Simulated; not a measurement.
# KH (model cell, started as zinc blende): the cell at rest

Wanted: the relaxed cell of KH (model cell, started as zinc blende).

Program: an electronic-structure code. Level of theory: DFT PBEsol, scalar-relativistic, plane waves, PAW; PAW set soft_1. Results are calculated unless marked as measured.

Report form: the programs' logs are mostly left out.

The structure was built from a prototype and need not be the compound's stable phase.

### Step 1. The starting structure

It takes space group F-43m (No. 216, cubic). The conventional cell has a = 6.035 Å, b = 6.035 Å, c = 6.035 Å, α = 90.00°, β = 90.00°, γ = 90.00°. Nearest to K lie 4 H at 2.61 Å. Nearest to H lie 4 K at 2.61 Å. Farther neighbours are not listed.

### Step 2. Probe on a coarse mesh

A quick single point on a coarse mesh tells whether the cell has a gap and how far it is from rest, which sets the k mesh and smearing that follow.

Input file input.yaml:

```yaml
crystal:
  lattice:
    - [0.0, 3.01746, 3.01746]
    - [3.01746, 0.0, 3.01746]
    - [3.01746, 3.01746, 0.0]
  atoms:
    - { symbol: K, position: [0.0, 0.0, 0.0] }
    - { symbol: H, position: [0.25, 0.25, 0.25] }
kpoints:
  mp_grid: { grid: [6, 6, 6] }
hamiltonian:
  xc: pbesol
  pseudopotentials: { kind: paw, paw: { folder: soft_1 }, xc_functional: pbe }
scf:
  occupations: { method: gaussian, width: 0.1 }
output:
  forces: true
  stress: true
  eigenvalues: true
```

On the command line:

```
> dft run input.yaml --threads 4 --pin off --max-ram 10240MiB --backend cpu --events-out ev --progress --plain --runs-dir out
```

Wall time 6.5 s (4 threads of Intel Xeon Platinum 8488C (Sapphire Rapids), shared host); peak memory 0.4 GiB.

Numbers from this step:

```
pressure           : 0.5226 GPa
gap on the k-mesh  : 3.592 eV
volume per atom    : 27.47 Å³
direct gap on mesh : 3.638 eV
```

The coarse mesh shows a gap of 3.59 eV and a pressure of 0.5 GPa.

### Step 3. Relaxation

Harmonic phonons are second derivatives at a point where the forces vanish, and they are wanted at zero stress, so atoms and cell are relaxed first.

input.yaml: that of step 2 with these lines changed.

```diff
@@ -14,3 +14,3 @@
 scf:
-  occupations: { method: gaussian, width: 0.1 }
+  occupations: { method: gaussian, width: 0.02 }
 output:
@@ -19 +19,6 @@
   eigenvalues: true
+relax:
+  adjacent_minimum: "off"
+  f_tol: 0.005
+  max_steps: 80
+  cell: { stress_tol: 0.05 }
```

Run time: 1.5 s. Hardware: 4 threads; peak memory 0.44 GiB; 4.5 s of CPU time.

Relaxation path:

| step | energy less that of the first step (eV) | largest force component (eV/Å) | pressure (GPa) | volume (Å³) |
| --- | --- | --- | --- | --- |
| 1 | 0.0000 | 0.0000 | 0.52 | 54.95 |
| 2 | -0.0031 | 0.0000 | 0.20 | 56.43 |
| 3 | -0.0037 | 0.0000 | 0.01 | 57.42 |
| 4* | -0.0040 | 0.0000 | 0.02 | 57.42 |

Relaxation steps marked * repeat the geometry before them on a plane-wave basis chosen anew for their cell, so energy and pressure can jump there.

Forces are held to the 24 operations that the run works with; a distortion that breaks them can't arise in this run.

| conventional cell, symmetrised | before | after | change |
| --- | --- | --- | --- |
| a (Å) | 6.035 | 6.124 | +1.5 % |
| b (Å) | 6.035 | 6.124 | +1.5 % |
| c (Å) | 6.035 | 6.124 | +1.5 % |
| volume (Å³/atom) | 27.47 | 28.71 | +4.5 % |

Final coordinates:

```cif
data_structure
_symmetry_space_group_name_H-M 'P 1'
_symmetry_Int_Tables_number 1
_cell_length_a 4.3304
_cell_length_b 4.3304
_cell_length_c 4.3304
_cell_angle_alpha 60.000
_cell_angle_beta 60.000
_cell_angle_gamma 60.000
_cell_volume 57.42
loop_
_atom_site_label
_atom_site_type_symbol
_atom_site_fract_x
_atom_site_fract_y
_atom_site_fract_z
_atom_site_occupancy
K1 K 0.00000 0.00000 0.00000 1
H2 H 0.25000 0.25000 0.25000 1
```

Numbers from this step:

```
pressure           : 0.01821 GPa
gap on the k-mesh  : 3.544 eV
volume per atom    : 28.71 Å³
direct gap on mesh : 3.647 eV
```

In this step the volume went from 27.47 to 28.71 Å³/atom.

### Step 4. Tight relaxation

Phonons need a cell at rest on their own settings, so the relaxation is repeated with tight tolerances on forces and stress on the k mesh and occupations of the first response run.

input.yaml, the sections that differ from step 3:

```yaml
crystal:
  lattice:
    - [0.0, 3.0620353566, 3.0620353566]
    - [3.0620353566, 0.0, 3.0620353566]
    - [3.0620353566, 3.0620353566, 0.0]
  atoms:
    - { symbol: K, position: [0.0, 0.0, 0.0] }
    - { symbol: H, position: [0.25, 0.25, 0.25] }
kpoints:
  mp_grid: { grid: [8, 8, 8] }
scf:
  occupations: { method: fixed }
relax:
  adjacent_minimum: "off"
  f_tol: 0.001
  max_steps: 60
  cell: { stress_tol: 0.01 }
# hamiltonian, output: as in step 3
```

The job ended after 1.6 s (4 threads; peak memory 0.46 GiB).

Little changed from the start: no atom moved by 0.005 Å and no cell edge by 0.1 %.

Numbers from this step:

* pressure: 0.008316 GPa
* gap on the k-mesh: 3.543 eV
* volume per atom: 28.74 Å³

The forces vanish by symmetry and the pressure is 0.008 GPa, within the tolerances set. The cell now holds 28.74 Å³/atom.

### Step 5. Outcome

* space group after relaxation (within 0.01 Å): F-43m
* lattice constant a: 6.126 Å
* lattice constant b: 6.126 Å
* lattice constant c: 6.126 Å
* volume per atom: 28.7 Å³
* gap on the k-mesh: 3.54 eV

The forces vanish by symmetry and the pressure is 0.008 GPa, within the tolerances set. The cell now holds 28.74 Å³/atom. The relaxation keeps the symmetry of its start, so it says nothing on stability against lower symmetry. The PAW files were made for PBE and serve the other functionals too. The starting cell was built on a prototype and not taken from a measurement, so the phase need not exist.

[Logs are printed without paths, hosts, clocks, repeated set-up lines and the standing remarks that a program may print on its own settings, such as how far it seeks lower states.]

[Hosts, paths, dates, database ids (printed as entryN), source tags and the programs' standing remarks are cut or masked in the printed files.]
